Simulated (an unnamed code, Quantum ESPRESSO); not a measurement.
# STM maps of BP(110), 5 layers, part 4 of 5

What would a tunnelling microscope show on BP(110), 5 layers at either bias?

Quantum ESPRESSO 7.5; plane-wave DFT, PBE, GBRV ultrasoft pseudopotentials; geometry and cross-check by the unnamed code with PAW datasets.

So far. Step 2 (Geometry from the unnamed code): The relaxation lowers the energy by 155 meV an atom. Held were the atoms numbered 5 and 6; the forces quoted are those on the free ones. Step 4 (Electrostatic potential): The vacuum is flat to 0.1 meV/Å, so its level is well defined. Inside the slab the curve depends on the local part of the pseudopotentials; only the vacuum level has a meaning of its own.

## Step 7: States from 0 to 2 eV

Contents of ildos1.in:

```
&inputpp
  prefix = 'nscf'
  outdir = './out'
  filplot = 'ildos1.dat'
  plot_num = 10
  emin = -0.2159
  emax = 1.7841
/
```

Launch:

```bash
OMP_NUM_THREADS=1 mpirun -n 2 pp.x -in ildos1.in > ildos1.out
```

Read from the output:

* corrugation, 0 to 2 eV, current set at 2.5 Å: 0.5998 Å
* corrugation, 0 to 2 eV, current set at 3.5 Å: 0.5503 Å
* decay constant κ of the states from 0 to 2 eV (the density falls as exp(−2κz)): 1.286 Å⁻¹

Window 0 to 2 eV. Table of planar mean of the window's density by height over the top atom:

| height over the top atom (Å) | planar mean of the window's density (e/Å³) |
| --- | --- |
| 1.50 | 0.00376 |
| 1.70 | 0.00226 |
| 1.90 | 0.00136 |
| 2.10 | 8.1e-4 |
| 2.30 | 4.8e-4 |
| 2.50 | 2.9e-4 |
| 2.70 | 1.7e-4 |
| 2.90 | 1.0e-4 |
| 3.10 | 6.1e-5 |
| 3.30 | 3.7e-5 |
| 3.50 | 2.2e-5 |
| 3.70 | 1.3e-5 |
| 3.90 | 7.9e-6 |
| 4.10 | 4.8e-6 |
| 4.30 | 2.9e-6 |
| 4.50 | 1.7e-6 |
| 4.70 | 1.0e-6 |
| 4.90 | 6.4e-7 |

Density over a1 and a2. Window 0 to 2 eV about the Fermi level; constant height, 2.5 Å over the top atom.

Ten even steps from '_' (1.33 × 1e-4 e/Å³) to '@' (6.11 × 1e-4 e/Å³), each cell a mean:
```
@@%%##++==--::..________________....::----==++**##%%@@@@@@@@
%%%%##++==--::..________________....::----==++**##%%%%@@@@@@
%%##**++==--::..______________......::----==++**####%%%%@@%%
##****==--::::....__________........::::--==++++**####%%%%%%
****++==--::........____............::::--====++****########
++++==--::::......................::::::----====++**********
++==----::::......................::::::::----==++++++++++++
==--::::............::::::::::::::::::::::------============
--::::............::::::::::::::::::::::::::------========--
::..............::::::----::::::::::::::::::::------------::
......______....::::----------::::::::::::::::::::----::::::
..__________....::::----------::::::::::::::::::::::::::::..
..__________....::------------::::::::::::::::::::::::::....
..__________....::------------::::::::::::::::::::::::::....
..__________....::::----------::::::::::::::::::::::::::::..
......______....::::----------::::::::::::::::::::----::::::
::..............::::::----::::::::::::::::::::------------::
--::::............::::::::::::::::::::::::::------========--
==--::::............::::::::::::::::::::::------============
++==----::::......................::::::::----==++++++++++++
++++==--::::......................::::::----====++**********
****++==--::........____............::::--====++****########
##****==--::::....__________........::::--==++++**####%%%%%%
%%##**++==--::..______________......::----==++**####%%%%@@%%
%%%%##++==--::..________________....::----==++**##%%%%@@@@@@
@@%%##++==--::..________________....::----==++**##%%@@@@@@@@
@@%%##++==--::..________________....::----==++**##%%@@@@@@@@
```
Columns: a1 from 0 to 0.975; rows upwards: a2 from 0 to 0.963.

Tip height over the top atom over a1 and a2. Window 0 to 2 eV about the Fermi level; constant current, set by the mean density at 2.5 Å.

Ten even steps from '_' (2.17 Å) to '@' (2.77 Å), each cell a mean:
```
@@@@%%##**++==--::..__________..::--==++**####%%@@@@@@@@@@@@
@@%%%%##**++==--::..________....::--==++**####%%@@@@@@@@@@@@
@@%%%%##**++==--::............::::--==++****##%%%%@@@@@@@@@@
%%%%##****++==--::::........::::::--==++++**####%%%%@@@@@@@@
%%####**++====----::::::::::::::----====++**####%%%%%%%%%%%%
####**++++==------------------------====++****####%%%%%%%%%%
##**++++====------------------------====++++****############
**++++====--------========================++++******######**
++====----------==========================++++++**********++
==----::::::----====++++++++==================++++++++++++++
--::::::::::----==++++++++++++==================++++++++====
::::......::----==++++++++++++++======----================--
::........::----==++++++++++++++======------============----
::........::----==++++++++++++++======------============----
::::......::----==++++++++++++++======----================--
--::::::::::----==++++++++++++==================++++++++====
==----::::::----====++++++++==================++++++++++++++
++====----------==========================++++++**********++
**++++====--------========================++++******######**
##**++++====------------------------====++++****############
####**++++==------------------------====++****####%%%%%%%%%%
%%####**++====----::::::::::::::----====++**####%%%%%%%%%%%%
%%%%##****++==--::::........::::::--==++++**####%%%%@@@@@@@@
@@%%%%##**++==--::............::::--==++****##%%%%@@@@@@@@@@
@@%%%%##**++==--::..________....::--==++**####%%@@@@@@@@@@@@
@@@@%%##**++==--::..__________..::--==++**####%%@@@@@@@@@@@@
@@@@%%##**++==--::..__________..::--==++**####%%@@@@@@@@@@@@
```
Columns: a1 from 0 to 0.975; rows upwards: a2 from 0 to 0.963.

Density over a1 and a2. Window 0 to 2 eV about the Fermi level; constant height, 3.5 Å over the top atom.

Values in units of 1e-5 e/Å³, 12 rows by 16 columns, each cell a mean:
```
3.3 2.7 2.0 1.5 1.1 1.1 1.2 1.4 1.8 2.3 2.8 3.2 3.7 3.9 4.0 3.8
3.0 2.5 1.9 1.4 1.1 1.1 1.2 1.5 1.9 2.2 2.7 3.1 3.5 3.7 3.7 3.5
2.7 2.1 1.6 1.3 1.1 1.2 1.3 1.6 2.0 2.3 2.7 2.9 3.3 3.4 3.3 3.1
2.2 1.7 1.4 1.2 1.1 1.2 1.5 1.7 2.0 2.3 2.6 2.8 3.0 3.1 2.9 2.7
1.8 1.5 1.2 1.0 1.1 1.3 1.6 1.8 2.0 2.3 2.5 2.7 2.8 2.8 2.6 2.3
1.7 1.3 1.0 1.0 1.1 1.3 1.6 1.8 2.1 2.3 2.4 2.6 2.7 2.6 2.4 2.1
1.7 1.4 1.1 1.0 1.1 1.3 1.6 1.8 2.1 2.3 2.5 2.6 2.7 2.7 2.5 2.2
2.0 1.6 1.3 1.1 1.1 1.3 1.5 1.7 2.0 2.3 2.5 2.7 2.9 2.9 2.7 2.4
2.4 1.9 1.5 1.2 1.1 1.2 1.4 1.6 2.0 2.3 2.6 2.9 3.1 3.2 3.1 2.9
2.9 2.3 1.7 1.3 1.1 1.1 1.3 1.6 1.9 2.2 2.7 3.0 3.4 3.6 3.5 3.3
3.2 2.6 2.0 1.5 1.1 1.1 1.2 1.5 1.8 2.3 2.7 3.2 3.6 3.8 3.8 3.7
3.3 2.7 2.0 1.5 1.2 1.1 1.2 1.4 1.8 2.3 2.8 3.2 3.7 4.0 4.0 3.8
```
Columns: a1 from 0 to 0.975; rows upwards: a2 from 0 to 0.963.

Tip height over the top atom over a1 and a2. Window 0 to 2 eV about the Fermi level; constant current, set by the mean density at 3.5 Å.

Values in Å, 12 rows by 16 columns, each cell a mean:
```
3.65 3.57 3.47 3.36 3.26 3.23 3.25 3.33 3.42 3.51 3.60 3.66 3.70 3.72 3.72 3.70
3.62 3.54 3.44 3.34 3.26 3.24 3.28 3.35 3.43 3.51 3.59 3.65 3.69 3.70 3.70 3.68
3.57 3.49 3.39 3.31 3.27 3.27 3.32 3.38 3.45 3.52 3.58 3.63 3.66 3.67 3.66 3.63
3.50 3.42 3.32 3.27 3.27 3.30 3.35 3.40 3.46 3.52 3.57 3.60 3.63 3.63 3.62 3.58
3.43 3.34 3.26 3.23 3.27 3.32 3.37 3.43 3.47 3.52 3.56 3.58 3.60 3.60 3.56 3.52
3.38 3.29 3.21 3.21 3.27 3.33 3.39 3.43 3.48 3.51 3.55 3.58 3.58 3.58 3.54 3.48
3.40 3.31 3.23 3.22 3.27 3.32 3.38 3.43 3.47 3.51 3.55 3.58 3.59 3.58 3.55 3.50
3.45 3.37 3.28 3.25 3.26 3.31 3.36 3.42 3.46 3.52 3.56 3.59 3.61 3.61 3.58 3.54
3.54 3.45 3.35 3.29 3.27 3.29 3.34 3.39 3.46 3.52 3.57 3.62 3.64 3.65 3.64 3.60
3.59 3.51 3.41 3.33 3.26 3.26 3.30 3.36 3.44 3.51 3.58 3.64 3.67 3.68 3.68 3.66
3.64 3.56 3.46 3.35 3.26 3.24 3.27 3.34 3.43 3.51 3.59 3.65 3.70 3.71 3.71 3.69
3.65 3.58 3.47 3.36 3.26 3.22 3.24 3.33 3.42 3.51 3.60 3.67 3.71 3.73 3.73 3.71
```
Columns: a1 from 0 to 0.975; rows upwards: a2 from 0 to 0.963.

## Step 8: States from -1 to 0 eV

Contents of ildos2.in:

```
&inputpp
  prefix = 'nscf'
  outdir = './out'
  filplot = 'ildos2.dat'
  plot_num = 10
  emin = -1.2159
  emax = -0.2159
/
```

Launch:

```bash
OMP_NUM_THREADS=1 mpirun -n 2 pp.x -in ildos2.in > ildos2.out
```

Numbers from this step:

| Property | Result |
| --- | --- |
| corrugation, -1 to 0 eV, current set at 2.5 Å | 1.341 Å |
| corrugation, -1 to 0 eV, current set at 3.5 Å | 0.7908 Å |
| decay constant κ of the states from -1 to 0 eV (the density falls as exp(−2κz)) | 1.333 Å⁻¹ |

Window -1 to 0 eV. Planar mean of the window's density against height over the top atom:

| height over the top atom (Å) | planar mean of the window's density (e/Å³) |
| --- | --- |
| 1.50 | 0.00645 |
| 1.70 | 0.00393 |
| 1.90 | 0.00236 |
| 2.10 | 0.00141 |
| 2.30 | 8.4e-4 |
| 2.50 | 5.0e-4 |
| 2.70 | 2.9e-4 |
| 2.90 | 1.7e-4 |
| 3.10 | 1.0e-4 |
| 3.30 | 6.0e-5 |
| 3.50 | 3.5e-5 |
| 3.70 | 2.1e-5 |
| 3.90 | 1.2e-5 |
| 4.10 | 7.0e-6 |
| 4.30 | 4.1e-6 |
| 4.50 | 2.4e-6 |
| 4.70 | 1.4e-6 |
| 4.90 | 8.6e-7 |

Tip height over the top atom over a1 and a2. Window -1 to 0 eV about the Fermi level; constant current, set by the mean density at 2.5 Å.

Ten even steps from '_' (1.52 Å) to '@' (2.86 Å), each cell a mean:
```
..::--==++++****##############******++====--::..____________
..::--==++****################******++====--::..____________
::--==++++****##################****++++==--::....________..
::--==++****######%%%%%%%%%%######****++==--::::..________..
--==++****####%%%%%%%%%%%%%%%%####****++++==--::..______..::
====++**####%%%%%%%%%%%%%%%%%%%%####**++++==--::....__....::
==++**####%%%%%%%%@@@@@@@@%%%%%%####****++==--::........::--
==++**####%%%%@@@@@@@@@@@@@@%%%%%%####**++==----::......::--
++****##%%%%%%@@@@@@@@@@@@@@@@%%%%####**++++==--::....::--==
++**####%%%%@@@@@@@@@@@@@@@@@@%%%%%%##****++==--::....::--==
++**####%%%%@@@@@@@@@@@@@@@@@@%%%%%%##****++==--::....::--==
++**##%%%%%%@@@@@@@@@@@@@@@@@@@@%%%%####**++==--::::::::--==
++**##%%%%@@@@@@@@@@@@@@@@@@@@@@%%%%####**++==--::::::::--==
++**##%%%%@@@@@@@@@@@@@@@@@@@@@@%%%%####**++==--::::::::--==
++**##%%%%%%@@@@@@@@@@@@@@@@@@@@%%%%####**++==--::::::::--==
++**####%%%%@@@@@@@@@@@@@@@@@@%%%%%%##****++==--::....::--==
++**####%%%%@@@@@@@@@@@@@@@@@@%%%%%%##****++==--::....::--==
++****##%%%%%%@@@@@@@@@@@@@@@@%%%%####**++++==--::....::--==
==++**####%%%%@@@@@@@@@@@@@@%%%%%%####**++==----::......::--
==++**####%%%%%%%%@@@@@@@@%%%%%%####****++==--::........::--
====++**####%%%%%%%%%%%%%%%%%%%%####**++++==--::....__....::
--==++****####%%%%%%%%%%%%%%%%####****++++==--::..______..::
::--==++****######%%%%%%%%%%######****++==--::::..________..
::--==++++****##################****++++==--::....________..
..::--==++****################******++====--::..____________
..::--==++++****##############******++====--::..____________
....::====++****##############****++++====--::..____________
```
Columns: a1 from 0 to 0.975; rows upwards: a2 from 0 to 0.963.

[end of part 4 of 5]

[Logs are printed without paths, hosts, clocks, repeated set-up lines and the standing remarks that a program may print on its own settings, such as how far it seeks lower states.]

[Hosts, paths, dates, database ids (printed as entryN), source tags and the programs' standing remarks are cut or masked in the printed files.]

[Maps of the electrostatic potential energy from the unnamed code leave out the sawtooth potential of an applied field or a dipole correction, so their vacuum need not be flat; planar profiles and work functions include it.]
